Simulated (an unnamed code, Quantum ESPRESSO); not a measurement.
# Work function of K(110), 5 layers, one monolayer of H on top sites, part 3 of 6

How much energy does it take to lift an electron out of K(110), 5 layers, one monolayer of H on top sites, and how far do the settings matter?

Quantum ESPRESSO 7.5; plane-wave DFT, PBE, GBRV ultrasoft pseudopotentials; geometry and cross-check by the unnamed code with PAW datasets.

So far. Step 4 (Potential by pp.x): The vacuum is flat to 3.1 meV/Å, so its level is well defined. Inside the slab the curve depends on the local part of the pseudopotentials; only the vacuum level has a meaning of its own. Step 5 (Planar and running averages): Where the running mean is not flat inside, average.x's window, rounded to the grid, doesn't match the spacings there.

### Step 6. Density by pp.x

plot_num = 0 writes the valence density.

rho.in reads:

```
&inputpp
  prefix = 'scf'
  outdir = './out'
  filplot = 'rho.dat'
  plot_num = 0
/
```

Launch:

```console
OMP_NUM_THREADS=1 mpirun -n 4 pp.x -in rho.in > rho.out
```

The log of the run:

```text
[banner, memory and clock lines left out]
Program POST-PROC v.7.5 starts

          URL

     ./out/scf.save/

     IMPORTANT: XC functional enforced from input :
     Exchange-correlation= PBE
                           (   1   4   3   4   0   0   0)
     Any further DFT definition will be discarded
     Please, verify this is what you really want

     negative rho (up, down):  9.020E-05 0.000E+00

     Adding external electric field

     Computed dipole along edir(3) :
        Dipole               -0.8548 Ry au,         -2.1726 Debye
        Dipole field         -0.0024 Ry au,

        Potential amp.        0.2986 Ry
        Total length         61.3045 bohr

     Calling punch_plot, plot_num =   0
     Writing data to file  rho.dat
     Message from routine chdens:
     namelist plot not found or invalid, exiting
```

Read from the output:

```
electrons by integration : 46.00 e
```

The valence density, planar mean oscillates, so the rows of the table below give means over windows of 3.75 Å about each position, cut where the curve ends. Its maxima inside the range that stand out by 2 % of the span (Å: e/Å³): 8.3: 0.351, 12.0: 0.350, 15.7: 0.351, 19.5: 0.351, 23.5: 0.345, 25.6: 0.0619. Its minima: 10.2: 0.0170, 13.8: 0.0171, 17.6: 0.0161, 21.6: 0.0148, 24.8: 0.0265.

Mean over planes. Valence density, planar mean against z; means over each step:

```tsv
z (Å)	valence density, planar mean (e/Å³)
1.88	2.3e-5
5.62	0.00821
9.38	0.126
13.12	0.126
16.88	0.123
20.62	0.120
24.38	0.129
28.12	0.00222
31.88	0
```

Valence density in the ca plane at fractional y = 0.000, with atoms of K and H within 0.2 Å of it. It is the smooth field of the valence electrons, not physical close to the nuclei.

Ten steps, logarithmic in the rise over the least value, from '0' (0.0 e/Å³) to '9' (3.2 e/Å³), each cell a mean:
```
63100000000000125899974456531000000000000000
52100000000000113688853344321000000000000000
21000000000000011355432222210000000000000000
11000000000000001112111111000000000000000000
00000000000000000000000000000000000000000000
00000000100000000000000000000000000000000000
00000000000000000000000000000000000000000000
10000000000000000011100000000000000000000000
11000000000000001233321111100000000000000000
42100000000000012577642233311000000000000000
63100000000000124799974355431000000000000000
74100000000000125899985467631000000000000000
```
Columns run along c (16.0 Å, from fractional 0.49 to 0.96 of the cell), rows up along a (4.5 Å). Atoms in or near the plane, at fractional coordinates: K at (0.69, 0.00), H at (0.76, 0.00).

The density integrates to 46.000 electrons, as the 46 of the input ask.

### Step 7. Projected density of states

Projections on atomic orbitals tell which layers and orbitals hold the states near the zero of energy.

pdos.in reads:

```
&projwfc
  prefix = 'scf'
  outdir = './out'
  filpdos = 'pdos'
  Emin = -9.044
  Emax = 2.956
  DeltaE = 0.1
  ngauss = 0
  degauss = 0.01
/
```

Launch:

```console
OMP_NUM_THREADS=1 mpirun -n 4 projwfc.x -in pdos.in > pdos.out
```

The log of the run:

```text
[banner, memory and clock lines left out]
Program PROJWFC v.7.5 starts

          URL

     ./out/scf.save/

     IMPORTANT: XC functional enforced from input :
     Exchange-correlation= PBE
                           (   1   4   3   4   0   0   0)
     Any further DFT definition will be discarded
     Please, verify this is what you really want

     negative rho (up, down):  9.020E-05 0.000E+00

     Adding external electric field

     Computed dipole along edir(3) :
        Dipole               -0.8548 Ry au,         -2.1726 Debye
        Dipole field         -0.0024 Ry au,

        Potential amp.        0.2986 Ry
        Total length         61.3045 bohr

     Gaussian broadening (read from input): ngauss,degauss=   0    0.010000

     Calling projwave ....
     one sub-group per band group will be used

     linear algebra parallelized on   4 procs

  Problem Sizes
  natomwfc =           41
  nx       =           21
  nbnd     =           28
  nkstot   =           20
  npwx     =         4829
  nkb      =           92

     Atomic states used for projection
     (read from pseudopotential files):

     state #   1: atom   1 (K  ), wfc  1 (l=0 m= 1)
     state #   2: atom   1 (K  ), wfc  2 (l=1 m= 1)
     state #   3: atom   1 (K  ), wfc  2 (l=1 m= 2)
     state #   4: atom   1 (K  ), wfc  2 (l=1 m= 3)
     state #   5: atom   1 (K  ), wfc  3 (l=0 m= 1)
     state #   6: atom   1 (K  ), wfc  4 (l=1 m= 1)
     state #   7: atom   1 (K  ), wfc  4 (l=1 m= 2)
     state #   8: atom   1 (K  ), wfc  4 (l=1 m= 3)
     state #   9: atom   2 (K  ), wfc  1 (l=0 m= 1)
     state #  10: atom   2 (K  ), wfc  2 (l=1 m= 1)
     state #  11: atom   2 (K  ), wfc  2 (l=1 m= 2)
     state #  12: atom   2 (K  ), wfc  2 (l=1 m= 3)
     state #  13: atom   2 (K  ), wfc  3 (l=0 m= 1)
     state #  14: atom   2 (K  ), wfc  4 (l=1 m= 1)
     state #  15: atom   2 (K  ), wfc  4 (l=1 m= 2)
     state #  16: atom   2 (K  ), wfc  4 (l=1 m= 3)
     state #  17: atom   3 (K  ), wfc  1 (l=0 m= 1)
     state #  18: atom   3 (K  ), wfc  2 (l=1 m= 1)
     state #  19: atom   3 (K  ), wfc  2 (l=1 m= 2)
     state #  20: atom   3 (K  ), wfc  2 (l=1 m= 3)
     state #  21: atom   3 (K  ), wfc  3 (l=0 m= 1)
     state #  22: atom   3 (K  ), wfc  4 (l=1 m= 1)
     state #  23: atom   3 (K  ), wfc  4 (l=1 m= 2)
     state #  24: atom   3 (K  ), wfc  4 (l=1 m= 3)
     state #  25: atom   4 (K  ), wfc  1 (l=0 m= 1)
     state #  26: atom   4 (K  ), wfc  2 (l=1 m= 1)
     state #  27: atom   4 (K  ), wfc  2 (l=1 m= 2)
     state #  28: atom   4 (K  ), wfc  2 (l=1 m= 3)
     state #  29: atom   4 (K  ), wfc  3 (l=0 m= 1)
     state #  30: atom   4 (K  ), wfc  4 (l=1 m= 1)
     state #  31: atom   4 (K  ), wfc  4 (l=1 m= 2)
     state #  32: atom   4 (K  ), wfc  4 (l=1 m= 3)
     state #  33: atom   5 (K  ), wfc  1 (l=0 m= 1)
     state #  34: atom   5 (K  ), wfc  2 (l=1 m= 1)
     state #  35: atom   5 (K  ), wfc  2 (l=1 m= 2)
     state #  36: atom   5 (K  ), wfc  2 (l=1 m= 3)
     state #  37: atom   5 (K  ), wfc  3 (l=0 m= 1)
     state #  38: atom   5 (K  ), wfc  4 (l=1 m= 1)
     state #  39: atom   5 (K  ), wfc  4 (l=1 m= 2)
     state #  40: atom   5 (K  ), wfc  4 (l=1 m= 3)
     state #  41: atom   6 (H  ), wfc  1 (l=0 m= 1)

[... projections of each state ...]
Lowdin Charges:

     Atom #   1: total charge =   8.9721, s =  2.4873,
     Atom #   1: total charge =   8.9721, p =  6.4848, pz=  2.0949, px=  2.1946, py=  2.1953,
     Atom #   2: total charge =   9.0039, s =  2.4074,
     Atom #   2: total charge =   9.0039, p =  6.5965, pz=  2.2128, px=  2.1896, py=  2.1940,
     Atom #   3: total charge =   8.9985, s =  2.4128,
     Atom #   3: total charge =   8.9985, p =  6.5857, pz=  2.1976, px=  2.1947, py=  2.1934,
     Atom #   4: total charge =   8.9980, s =  2.4281,
     Atom #   4: total charge =   8.9980, p =  6.5698, pz=  2.1801, px=  2.1899, py=  2.1998,
     Atom #   5: total charge =   8.7476, s =  2.4072,
     Atom #   5: total charge =   8.7476, p =  6.3404, pz=  2.1628, px=  2.1001, py=  2.0775,
     Atom #   6: total charge =   1.2074, s =  1.2074,
     Atom #   6: total charge =   1.2074, p =  0.0000, pz=  0.0000, px=  0.0000, py=  0.0000,
     Spilling Parameter:   0.0016
```

This step gave:

```
spilling of the projection : 0.0016
```

Projected DOS an atom over height of the atomic layer and energy from the Fermi level. Columns are the atomic layers from the bottom up.

Ten even steps from '0' (0.00 states/eV) to '9' (1.57 states/eV), each cell a mean:
```
756630
655631
555538
433359
332321
233210
121200
000000
000000
000000
000000
000000
000000
000000
000000
000000
000000
000000
000000
000000
000000
000000
```
Columns: height of the atomic layer (Å) from 8.3 to 25.7 (not evenly spaced); rows upwards: energy from the Fermi level (eV) from -8.00 to 1.000.

The atomic orbitals miss 0.2 % of the occupied states; for empty states the projections can miss much more.

### Step 8. Self-consistent run: open boundaries by the effective screening medium

Open boundaries by another road: assume_isolated = 'esm' with bc1, the slab centred on z = 0.

esm.in reads:

```
&control
  prefix = 'esm'
  outdir = './out'
  pseudo_dir = './pseudo'
  calculation = 'scf'
  tprnfor = .true.
/
&system
  ibrav = 0
  nat = 6
  ntyp = 2
  ecutwfc = 40
  ecutrho = 200
  occupations = 'smearing'
  smearing = 'mv'
  degauss = 0.02
  assume_isolated = 'esm'
  esm_bc = 'bc1'
/
&electrons
  conv_thr = 1e-07
  mixing_beta = 0.4
  electron_maxstep = 120
  mixing_mode = 'local-TF'
/
ATOMIC_SPECIES
  K   39.0983  k_pbe_v1.4.uspp.F.UPF
  H   1.0080  h_pbe_v1.4.uspp.F.UPF
CELL_PARAMETERS angstrom
  3.69816846560000 -2.61500000000000 0.00000000000000
  3.69816846560000 2.61500000000000 0.00000000000000
  0.00000000000000 0.00000000000000 33.79267386240000
ATOMIC_POSITIONS crystal
  K   0.000000000000 0.000000000000 -0.256885106683
  K   0.500000000000 0.500000000000 -0.147448117983
  K   0.000000000000 0.000000000000 -0.038011129383
  K   0.500000000000 0.500000000000 0.074219037263
  K   0.000000000000 0.000000000000 0.190596619496
  H   0.000000000000 0.000000000000 0.256885106683
K_POINTS automatic
  6 6 1 0 0 0
```

Launch:

```console
OMP_NUM_THREADS=1 mpirun -n 4 pw.x -nk 2 -in esm.in > esm.out
```

The log of the run:

```text
[banner, memory and clock lines left out]
Program PWSCF v.7.5 starts
[citation notice left out]

[...]
Message from routine setup:
[...]
bravais-lattice index     =            0
     lattice parameter (alat)  =       8.5592  a.u.
     unit-cell volume          =    4410.7002 (a.u.)^3
     number of atoms/cell      =            6
     number of atomic types    =            2
     number of electrons       =        46.00
     number of Kohn-Sham states=           28
     kinetic-energy cutoff     =      40.0000  Ry
     charge density cutoff     =     200.0000  Ry
     scf convergence threshold =      1.0E-07
     mixing beta               =       0.4000
     number of iterations used =            8  local-TF  mixing
     Exchange-correlation=  SLA  PW   PBX  PBC
                           (   1   4   3   4   0   0   0)

     Effective Screening Medium Method
     Boundary Conditions: Vacuum-Slab-Vacuum
     total charge in unit cell        =   0.0000
     grid points for fit at edges     =        4

[...]
PseudoPot. # 1 for K  read from file:
     ./pseudo/k_pbe_v1.4.uspp.F.UPF
     Pseudo is Ultrasoft + core correction, Zval =  9.0
     Generated by new atomic code, or converted to UPF format
     Using radial grid of  841 points,  6 beta functions with:
                l(1) =   0
                l(2) =   0
                l(3) =   1
                l(4) =   1
                l(5) =   2
                l(6) =   2
     Q(r) pseudized with  6 coefficients,  rinner =    1.500   1.500   1.500
                                                       1.500   1.500

     PseudoPot. # 2 for H  read from file:
     ./pseudo/h_pbe_v1.4.uspp.F.UPF
     Pseudo is Ultrasoft, Zval =  1.0
     Generated by new atomic code, or converted to UPF format
     Using radial grid of  615 points,  2 beta functions with:
                l(1) =   0
                l(2) =   0
     Q(r) pseudized with  8 coefficients,  rinner =    0.700

     atomic species   valence    mass     pseudopotential
     K                 9.00    39.09830     K ( 1.00)
     H                 1.00     1.00800     H ( 1.00)

      4 Sym. Ops. (no inversion) found

[...]
number of k points=    13  Marzari-Vanderbilt smearing, width (Ry)=  0.0200
[...]
Dense  grid:   210843 G-vectors     FFT dimensions: (  40,  40, 288)

     Smooth grid:   150611 G-vectors     FFT dimensions: (  36,  36, 270)

     Initial potential from superposition of free atoms

     starting charge      43.4829, renormalised to      46.0000

     negative rho (up, down):  1.698E-04 0.000E+00
     Starting wfcs are   41 randomized atomic wfcs

     Self-consistent Calculation

     iteration #  1     ecut=    40.00 Ry     beta= 0.40
     Davidson diagonalization with overlap
     ethr =  1.00E-02,  avg # of iterations =  2.7

     negative rho (up, down):  1.837E-02 0.000E+00

     total energy              =    -286.21954010 Ry
     estimated scf accuracy    <       3.62073598 Ry

     iteration #  2     ecut=    40.00 Ry     beta= 0.40
[...]
negative rho (up, down):  1.327E-01 0.000E+00

[...]
total energy              =    -285.71429724 Ry
     estimated scf accuracy    <       2.16246910 Ry

     iteration #  3     ecut=    40.00 Ry     beta= 0.40
[...]
negative rho (up, down):  1.280E-01 0.000E+00

[...]
total energy              =    -286.03636709 Ry
     estimated scf accuracy    <       4.49102987 Ry

     iteration #  4     ecut=    40.00 Ry     beta= 0.40
[...]
negative rho (up, down):  3.999E-02 0.000E+00

[...]
total energy              =    -285.58291833 Ry
     estimated scf accuracy    <       3.99490338 Ry

     iteration #  5     ecut=    40.00 Ry     beta= 0.40
[...]
negative rho (up, down):  4.546E-02 0.000E+00

[...]
total energy              =    -285.94868826 Ry
     estimated scf accuracy    <       0.54726441 Ry

     iteration #  6     ecut=    40.00 Ry     beta= 0.40
[...]
negative rho (up, down):  7.093E-02 0.000E+00

[...]
total energy              =    -285.85320477 Ry
     estimated scf accuracy    <       0.57208534 Ry

[...]
iteration # 47     ecut=    40.00 Ry     beta= 0.40
[...]
c_bands:  1 eigenvalues not converged
[...]
negative rho (up, down):  9.630E-05 0.000E+00

[...]
total energy              =    -285.96348649 Ry
     estimated scf accuracy    <       0.00000088 Ry

     iteration # 48     ecut=    40.00 Ry     beta= 0.40
[...]
c_bands:  1 eigenvalues not converged
[...]
negative rho (up, down):  8.932E-05 0.000E+00

[...]
total energy              =    -285.96348980 Ry
     estimated scf accuracy    <       0.00000025 Ry

     iteration # 49     ecut=    40.00 Ry     beta= 0.40
[...]
c_bands:  2 eigenvalues not converged
     c_bands:  2 eigenvalues not converged
     c_bands:  4 eigenvalues not converged
[...]
negative rho (up, down):  1.081E-04 0.000E+00

[...]
total energy              =    -285.96348600 Ry
     estimated scf accuracy    <       0.00000039 Ry

     iteration # 50     ecut=    40.00 Ry     beta= 0.40
[...]
negative rho (up, down):  9.089E-05 0.000E+00

[...]
End of self-consistent calculation

          k = 0.0000 0.0000 0.0000 ( 18887 PWs)   bands (ev):

   -36.8431 -36.6987 -36.6496 -36.6470 -35.8196 -20.3352 -20.2845 -20.2792
   -20.1842 -20.1483 -20.1417 -20.1406 -20.1096 -20.1051 -20.0973 -20.0919
   -20.0914 -19.3444 -19.3354 -19.2087  -6.6049  -6.2899  -5.8077  -5.2769
    -4.8191  -4.1663  -3.5056  -2.7727

          k = 0.1021 0.1443 0.0000 ( 18859 PWs)   bands (ev):

   -36.8425 -36.6981 -36.6488 -36.6465 -35.8190 -20.3335 -20.2956 -20.2819
   -20.1819 -20.1597 -20.1453 -20.1381 -20.1198 -20.1072 -20.1035 -20.0969
   -20.0946 -19.3542 -19.3392 -19.2071  -6.3444  -6.0369  -5.5718  -5.0908
    -4.6432  -3.9945  -3.3096  -2.6121

[...]
the Fermi energy is    -4.5087 ev

!    total energy              =    -285.96349074 Ry
     estimated scf accuracy    <       0.00000003 Ry
     smearing contrib. (-TS)   =      -0.00106969 Ry
     internal energy E=F+TS    =    -285.96242105 Ry

     The total energy is F=E-TS. E is the sum of the following terms:
     one-electron contribution =    4427.95353487 Ry
     hartree contribution      =   -2222.15947139 Ry
     xc contribution           =     -45.46574791 Ry
     ewald contribution        =   -2446.29073662 Ry

     convergence has been achieved in  50 iterations

     negative rho (up, down):  9.089E-05 0.000E+00

     Forces acting on atoms (cartesian axes, Ry/au):

     atom    1 type  1   force =     0.00000000    0.00000000   -0.00032237
     atom    2 type  1   force =     0.00000000    0.00000000   -0.00023687
     atom    3 type  1   force =     0.00000000    0.00000000    0.00039113
     atom    4 type  1   force =     0.00000000    0.00000000   -0.00016325
     atom    5 type  1   force =     0.00000000    0.00000000    0.00013936
     atom    6 type  2   force =     0.00000000    0.00000000   -0.00041208

     Total force =     0.000727     Total SCF correction =     0.000372
     SCF correction compared to forces is large: reduce conv_thr to get better values

[...]
```

This step gave:

- Fermi energy: -4.509 eV
- vacuum line at the lower end of the cell, over the Fermi level: 2.389 eV
- vacuum line at the upper end of the cell, over the Fermi level: 6.628 eV

The potential energy, planar mean oscillates, so the rows of the table below give means over windows of 3.76 Å about each position, cut where the curve ends. Its maxima inside the range that stand out by 2 % of the span (Å: eV): -6.8: 1.80, -3.2: 1.81, 0.6: 1.85, 4.5: 1.92. Its minima: -8.7: -7.92, -4.9: -7.76, -1.3: -7.83, 2.5: -7.81, 6.5: -7.73.

Electrostatic potential energy of an electron; zero at the Fermi level. Table of potential energy, planar mean by z; means over each step:

```tsv
z (Å)	potential energy, planar mean (eV)
-15.02	2.39
-11.26	1.76
-7.50	-1.27
-3.74	-1.23
0.02	-1.14
3.78	-1.05
7.54	0.684
11.30	6.59
15.06	6.63
```

The vacuum levels are read from the outermost 0.7 Å of the cell on either side.

The run needed 50 iterations to bring the estimated error under 1e-07 Ry; the largest force on any atom, held or free, is 0.01 eV/Å.

The upper level is 6.628 eV against 6.624 eV from the periodic run.

(Continued in part 4 of 6.)

[Logs are printed without paths, hosts, clocks, repeated set-up lines and the standing remarks that a program may print on its own settings, such as how far it seeks lower states.]

[Hosts, paths, dates, database ids (printed as entryN), source tags and the programs' standing remarks are cut or masked in the printed files.]

[Maps of the electrostatic potential energy from the unnamed code leave out the sawtooth potential of an applied field or a dipole correction, so their vacuum need not be flat; planar profiles and work functions include it.]
